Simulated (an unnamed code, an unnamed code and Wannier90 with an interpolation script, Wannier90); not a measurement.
# G0W0 band structure of K2LiAlF6 (Fm-3m), part 2 of 3

Wanted: quasiparticle gap and band widths of K2LiAlF6 (Fm-3m) over the whole zone.

unnamed code; LDA, Wannier functions and G0W0, plane waves, PAW. Known limits of the many-body steps: not at the basis limit.

So far. Step 2 (LDA bands): The gap is direct, at Γ.

### Step 4. Wannier functions by Wannier90 (Al:3p F:2p K:4s Li:2s) on 8×8×8

Localised functions give a small Hamiltonian that interpolates between mesh points at no cost.

This step: maximally localised Wannier functions from the overlaps of LDA states (plane waves, PAW).

w.win

```
num_iter = 1200
conv_tol = 1.0e-8
conv_window = 5
dis_num_iter = 4000
dis_conv_tol = 1.0e-8
dis_mix_ratio = 0.7
write_hr = true
use_ws_distance = false
num_print_cycles = 50
! dft wannier90 interface
! projections by site (counted from 0) and shell: 3 3P, 4 2P, 5 2P, 6 2P, 7 2P, 8 2P, 9 2P, 0 4S, 1 4S, 2 2S
! states of the run's bands (counted from 1): 1-59
num_bands = 59
num_wann  = 24
dis_win_min = -1.61
dis_win_max = 20.39
dis_froz_min = -1.61
dis_froz_max = 11.86
guiding_centres = true

begin unit_cell_cart
Ang
                      0.0                    3.921                    3.921
                    3.921                      0.0                    3.921
                    3.921                    3.921                      0.0
end unit_cell_cart

begin atoms_frac
K                       0.25                     0.25                     0.25
K                       0.75                     0.75                     0.75
Li                       0.5                      0.5                      0.5
Al                       0.0                      0.0                      0.0
F                     0.7689                   0.2311                   0.2311
F                     0.2311                   0.7689                   0.2311
F                     0.2311                   0.7689                   0.7689
F                     0.7689                   0.2311                   0.7689
F                     0.2311                   0.2311                   0.7689
F                     0.7689                   0.7689                   0.2311
end atoms_frac

mp_grid = 8 8 8

[... the mesh's points ...]
```

Run with:

```sh
> OMP_NUM_THREADS=1 mpirun -n 8 wannier90.x w > wannier90.x.log
```

The program printed:

```text
TEM
                                    ------

                              Lattice Vectors (Ang)
                    a_1     0.000000   3.921000   3.921000
                    a_2     3.921000   0.000000   3.921000
                    a_3     3.921000   3.921000   0.000000

                   Unit Cell Volume:     120.56480  (Ang^3)

                        Reciprocal-Space Vectors (Ang^-1)
                    b_1    -0.801222   0.801222   0.801222
                    b_2     0.801222  -0.801222   0.801222
                    b_3     0.801222   0.801222  -0.801222

 *----------------------------------------------------------------------------*
 |   Site       Fractional Coordinate          Cartesian Coordinate (Ang)     |
 +----------------------------------------------------------------------------+
 | k    1   0.25000   0.25000   0.25000   |    1.96050   1.96050   1.96050    |
 | k    2   0.75000   0.75000   0.75000   |    5.88150   5.88150   5.88150    |
 | li   1   0.50000   0.50000   0.50000   |    3.92100   3.92100   3.92100    |
 | al   1   0.00000   0.00000   0.00000   |    0.00000   0.00000   0.00000    |
 | f    1   0.76890   0.23110   0.23110   |    1.81229   3.92100   3.92100    |
 | f    2   0.23110   0.76890   0.23110   |    3.92100   1.81229   3.92100    |
 | f    3   0.23110   0.76890   0.76890   |    6.02971   3.92100   3.92100    |
 | f    4   0.76890   0.23110   0.76890   |    3.92100   6.02971   3.92100    |
 | f    5   0.23110   0.23110   0.76890   |    3.92100   3.92100   1.81229    |
 | f    6   0.76890   0.76890   0.23110   |    3.92100   3.92100   6.02971    |
 *----------------------------------------------------------------------------*
                                ------------
                                K-POINT GRID
                                ------------

             Grid size =  8 x  8 x  8      Total points =  512

 *---------------------------------- MAIN ------------------------------------*
 |  Number of Wannier Functions               :                24             |
 |  Number of Objective Wannier Functions     :                24             |
 |  Number of input Bloch states              :                59             |
 |  Output verbosity (1=low, 5=high)          :                 1             |
 |  Timing Level (1=low, 5=high)              :                 1             |
 |  Optimisation (0=memory, 3=speed)          :                 3             |
 |  Length Unit                               :               Ang             |
 |  Post-processing setup (write *.nnkp)      :                 F             |
 |  Using Gamma-only branch of algorithms     :                 F             |
 *----------------------------------------------------------------------------*
 *------------------------------- WANNIERISE ---------------------------------*
 |  Total number of iterations                :              1200             |
 |  Number of CG steps before reset           :                 5             |
 |  Trial step length for line search         :             2.000             |
 |  Convergence tolerence                     :         0.100E-07             |
 |  Convergence window                        :                 5             |
 |  Iterations between writing output         :                50             |
 |  Iterations between backing up to disk     :               100             |
 |  Write r^2_nm to file                      :                 F             |
 |  Write xyz WF centres to file              :                 F             |
 |  Write on-site energies <0n|H|0n> to file  :                 F             |
 |  Use guiding centre to control phases      :                 T             |
 |  Use phases for initial projections        :                 F             |
 |  Iterations before starting guiding centres:                 0             |
 |  Iterations between using guiding centres  :                 1             |
 *----------------------------------------------------------------------------*
 *------------------------------- DISENTANGLE --------------------------------*
 |  Using band disentanglement                :                 T             |
 |  Total number of iterations                :              4000             |
 |  Mixing ratio                              :             0.700             |
 |  Convergence tolerence                     :         1.000E-08             |
 |  Convergence window                        :                 3             |
 *----------------------------------------------------------------------------*
 *-------------------------------- PLOTTING ----------------------------------*
 |  Plotting Hamiltonian in WF basis          :                 T             |
 *----------------------------------------------------------------------------*

 *---------------------------------- K-MESH ----------------------------------*
 +----------------------------------------------------------------------------+
 |                    Distance to Nearest-Neighbour Shells                    |
 |                    ------------------------------------                    |
 |          Shell             Distance (Ang^-1)          Multiplicity         |
 |          -----             -----------------          ------------         |
[...]
Unitarised projection of Wannier functions
                   ------------------------------------------
   A_mn = <psi_m|g_n> --> S = A.A^+ --> U = S^-1/2.A
   In dis_project... done
   Using an inner window (linner = T)
   In dis_proj_froz... done

                   Extraction of optimally-connected subspace
                   ------------------------------------------
 +---------------------------------------------------------------------+<-- DIS
 |  Iter     Omega_I(i-1)      Omega_I(i)      Delta (frac.)           |<-- DIS
 +---------------------------------------------------------------------+<-- DIS
       1      47.33511262      43.67796462       8.373E-02    <-- DIS
       2      44.36095225      41.85428564       5.989E-02    <-- DIS
       3      42.36212093      40.59874513       4.343E-02    <-- DIS
      50      35.95989966      35.95754567       6.547E-05    <-- DIS
     100      35.93614617      35.93604874       2.711E-06    <-- DIS
     150      35.93527638      35.93526706       2.594E-07    <-- DIS
     200      35.93523071      35.93522936       3.749E-08    <-- DIS

             <<<      Delta < 1.000E-08  over  3 iterations     >>>
             <<< Disentanglement convergence criteria satisfied >>>

        Final Omega_I    35.93522750 (Ang^2)

 +----------------------------------------------------------------------------+

 Writing checkpoint file w.chk... done

 *------------------------------- WANNIERISE ---------------------------------*
 +--------------------------------------------------------------------+<-- CONV
 | Iter  Delta Spread     RMS Gradient      Spread (Ang^2)            |<-- CONV
 +--------------------------------------------------------------------+<-- CONV

 ------------------------------------------------------------------------------
 Initial State
  WF centre and spread    1  (  0.000000, -0.000000, -0.000000 )     3.90157662
  WF centre and spread    2  (  0.000000, -0.000000, -0.000000 )     3.90157662
  WF centre and spread    3  (  0.000000, -0.000000, -0.000000 )     3.90157662
  WF centre and spread    4  (  1.799454,  3.921000,  3.921000 )     0.70956511
  WF centre and spread    5  (  1.522239,  3.921000,  3.921000 )     2.47600648
  WF centre and spread    6  (  1.799454,  3.921000,  3.921000 )     0.70956511
  WF centre and spread    7  (  3.921000,  1.799454,  3.921000 )     0.70956511
  WF centre and spread    8  (  3.921000,  1.799454,  3.921000 )     0.70956511
  WF centre and spread    9  (  3.921000,  1.522239,  3.921000 )     2.47600648
  WF centre and spread   10  (  6.042546,  3.921000,  3.921000 )     0.70956511
[...]
Sum of centres and spreads ( 82.341000, 82.341000, 82.341000 )    52.69093324

      0     0.527E+02     0.0000000000       52.6909332382      12.26  <-- CONV
        O_D=      0.5482002 O_OD=     16.2075055 O_TOT=     52.6909332 <-- SPRD
 ------------------------------------------------------------------------------
 Cycle:      1
[...]
Sum of centres and spreads ( 82.341000, 82.341000, 82.341000 )    46.22343015

      1    -0.647E+01     1.5330245880       46.2234301535      12.31  <-- CONV
        O_D=      0.1547045 O_OD=     10.1334981 O_TOT=     46.2234302 <-- SPRD
 Delta: O_D= -0.3934957E+00 O_OD= -0.6074007E+01 O_TOT= -0.6467503E+01 <-- DLTA
 ------------------------------------------------------------------------------
 Cycle:     50
[...]
Sum of centres and spreads ( 82.341000, 82.341000, 82.341000 )    40.28566264

     50    -0.258E-03     0.0135714029       40.2856626444      14.48  <-- CONV
        O_D=      0.0350250 O_OD=      4.3154101 O_TOT=     40.2856626 <-- SPRD
 Delta: O_D= -0.1462565E-04 O_OD= -0.2436457E-03 O_TOT= -0.2582713E-03 <-- DLTA
 ------------------------------------------------------------------------------
 Cycle:    100
[...]
Sum of centres and spreads ( 82.341000, 82.341000, 82.341000 )    40.28422001

    100    -0.196E-06     0.0004145792       40.2842200120      16.73  <-- CONV
        O_D=      0.0349761 O_OD=      4.3140164 O_TOT=     40.2842200 <-- SPRD
 Delta: O_D= -0.2482960E-06 O_OD=  0.5228080E-07 O_TOT= -0.1960152E-06 <-- DLTA
 ------------------------------------------------------------------------------

             <<<     Delta < 1.000E-08  over  5 iterations     >>>
             <<< Wannierisation convergence criteria satisfied >>>

 Final State
[...]
WF centre and spread   20  (  3.921000,  3.921000,  6.039873 )     0.67260417
  WF centre and spread   21  (  3.921000,  3.921000,  6.039873 )     0.67260417
  WF centre and spread   22  (  1.960500,  1.960500,  1.960500 )     4.42221309
  WF centre and spread   23  (  5.881500,  5.881500,  5.881500 )     4.42221309
  WF centre and spread   24  (  3.921000,  3.921000,  3.921000 )     3.01379017
  Sum of centres and spreads ( 82.341000, 82.341000, 82.341000 )    40.28421848

         Spreads (Ang^2)       Omega I      =    35.935227495
        ================       Omega D      =     0.034975326
                               Omega OD     =     4.314015661
    Final Spread (Ang^2)       Omega Total  =    40.284218482
 ------------------------------------------------------------------------------

 Writing checkpoint file w.chk... done

 *---------------------------------------------------------------------------*
 |                               PLOTTING                                    |
 *---------------------------------------------------------------------------*

 All done: wannier90 exiting
```

Numbers from this step:

| Item | Value |
| --- | --- |
| gauge-invariant spread | 35.94 Å² |
| diagonal spread | 0.03498 Å² |
| off-diagonal spread | 4.314 Å² |
| total spread | 40.28 Å² |
| disentanglement steps | 239 |
| r.m.s. interpolation error | 0.001974 eV |
| r.m.s. error near the gap | 0.002283 eV |

Near the gap the model misses directly solved bands by 2.3 meV r.m.s. and by 45 meV at most in the window tested. This tests the starting bands, not the corrections carried with them.

Wannier functions, by row:

```
function  x (Å)  y (Å)  z (Å)  spread (Å²)  nearest atom  distance (Å)
       1      0      0      0         3.67           Al4             0
       2      0      0      0         3.67           Al4             0
       3      0      0      0         3.67           Al4             0
       4  1.802  3.921  3.921        0.673            F5          0.01
       5  1.585  3.921  3.921        1.557            F5         0.227
       6  1.802  3.921  3.921        0.673            F5          0.01
       7  3.921  1.802  3.921        0.673            F6          0.01
       8  3.921  1.802  3.921        0.673            F6          0.01
       9  3.921  1.585  3.921        1.557            F6         0.227
      10   6.04  3.921  3.921        0.673            F7          0.01
      11  6.257  3.921  3.921        1.557            F7         0.227
      12   6.04  3.921  3.921        0.673            F7          0.01
      13  3.921   6.04  3.921        0.673            F8          0.01
      14  3.921   6.04  3.921        0.673            F8          0.01
      15  3.921  6.257  3.921        1.557            F8         0.227
      16  3.921  3.921  1.585        1.557            F9         0.227
      17  3.921  3.921  1.802        0.673            F9          0.01
      18  3.921  3.921  1.802        0.673            F9          0.01
      19  3.921  3.921  6.257        1.557           F10         0.227
      20  3.921  3.921   6.04        0.673           F10          0.01
      21  3.921  3.921   6.04        0.673           F10          0.01
      22   1.96   1.96   1.96        4.422            K1             0
      23  5.882  5.882  5.882        4.422            K2             0
      24  3.921  3.921  3.921        3.014           Li3             0
```

Frozen up to 9.94 eV; above it the model need not follow the bands. The electronic bands at the labelled points (eV, zero at the valence-band top):

```csv
point,band 30,band 31,band 32,band 33,band 34,band 35,band 36,band 37
Γ,-0.44,0.00,0.00,0.00,7.54,13.53,13.96,13.96
halfway,-0.56,-0.26,-0.26,-0.01,8.51,13.03,13.66,13.79
X,-0.67,-0.58,-0.58,-0.02,10.42,11.29,13.22,13.33
halfway,-0.66,-0.56,-0.53,-0.05,10.60,11.28,12.56,13.28
U,-0.62,-0.50,-0.43,-0.13,11.02,11.06,11.90,13.44
jump to K,-0.62,-0.50,-0.43,-0.13,11.02,11.06,11.90,13.44
halfway,-0.48,-0.21,-0.21,-0.11,8.59,12.76,12.86,13.83
Γ,-0.44,0.00,0.00,0.00,7.54,13.53,13.96,13.96
halfway,-0.48,-0.15,-0.15,-0.09,8.27,12.50,13.73,14.21
L,-0.51,-0.27,-0.27,-0.21,9.52,10.19,13.85,14.31
halfway,-0.59,-0.41,-0.26,-0.23,10.09,10.75,12.87,13.61
W,-0.70,-0.59,-0.25,-0.25,11.40,11.53,11.53,12.61
halfway,-0.68,-0.58,-0.46,-0.08,10.73,11.33,12.44,12.88
X,-0.67,-0.58,-0.58,-0.02,10.42,11.29,13.22,13.33
```

The same for Kohn-Sham, solved directly:

```csv
point,band 30,band 31,band 32,band 33,band 34,band 35,band 36,band 37
Γ,-0.44,0.00,0.00,0.00,7.54,10.01,10.01,10.26
X,-0.67,-0.58,-0.58,-0.02,10.10,10.76,11.07,11.13
U,-0.62,-0.50,-0.43,-0.13,10.42,10.60,10.86,11.36
K,-0.62,-0.50,-0.43,-0.13,10.42,10.60,10.86,11.36
Γ,-0.44,0.00,0.00,0.00,7.54,10.01,10.01,10.26
L,-0.51,-0.27,-0.27,-0.21,9.52,9.96,11.13,11.13
W,-0.70,-0.59,-0.25,-0.25,10.74,10.74,10.91,10.98
X,-0.67,-0.58,-0.58,-0.02,10.10,10.76,11.07,11.13
```

(Continued in part 3 of 3.)

[Paths, hosts, dates, memory and timing lines, banners, echoed tables and standing remarks are left out of the program output.]

[Logs are printed without paths, hosts, clocks, repeated set-up lines and the standing remarks that a program may print on its own settings, such as how far it seeks lower states.]

[Runs of the session that timed out or met a known fault of the program may be left out.]

[Hosts, paths, dates, database ids (printed as entryN), source tags and the programs' standing remarks are cut or masked in the printed files.]
